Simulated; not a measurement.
Two G0W0 runs on TeAs2S2 (tetradymite) (R-3m).

The structure was built from a prototype and need not be the compound's stable phase.

```yaml
crystal:
  lattice:
    - [1.87971, 1.08525, 9.02519]
    - [-1.87971, 1.08525, 9.02519]
    - [0.00000, -2.17050, 9.02519]
  atoms:
    - { symbol: As, position: [0.40584, 0.40584, 0.40584] }
    - { symbol: As, position: [0.59416, 0.59416, 0.59416] }
    - { symbol: S, position: [0.21319, 0.21319, 0.21319] }
    - { symbol: S, position: [0.78681, 0.78681, 0.78681] }
    - { symbol: Te, position: [0.00000, 0.00000, 0.00000] }
```

The structure was relaxed with PBE-D3(BJ). The structure type comes from a generator and need not be one that this composition takes. The runs that relaxed it are not among those shown. Spin-orbit coupling is left out unless a run names it. PAW set soft_2, made with PBE.

The first (start PBE, 6×6×6 mesh, 709 empty bands, screening to 200 eV; 1 × NVIDIA H100 80GB HBM3 (shared by 3 runs) with 3 threads of AMD EPYC 7R13 (Zen 3), shared host) gave, on its mesh: starting gap 0.82 eV, G0W0 gap 0.99 eV, RPA ε∞ (mean) 37.90, 5.4 min.

The second changes frequency model from contour deformation to plasmon pole. What does it give?

It gave: starting gap 0.82 eV, G0W0 gap 0.97 eV, RPA ε∞ (mean) 37.90, 14 min. The G0W0 gap moves by −0.02 eV, +0.00 eV from the start and −0.02 eV from the correction. Σc changes by +0.03 eV at the valence top and +0.02 eV at the conduction bottom, and Σx − Vxc between them by +0.00 eV.

Limits: not at the basis limit; mesh may overstate the screening; no spin-orbit coupling.

[Paths, hosts, dates, memory and timing lines, banners, echoed tables and standing remarks are left out of the program output.]

[Logs are printed without paths, hosts, clocks, repeated set-up lines and the standing remarks that a program may print on its own settings, such as how far it seeks lower states.]

[Runs of the session that timed out or met a known fault of the program may be left out.]

[Cells called generated may have been cut or substituted from an entry of the Crystallography Open Database or the Materials Project.]

[Hosts, paths, dates, database ids (printed as entryN), source tags and the programs' standing remarks are cut or masked in the printed files.]
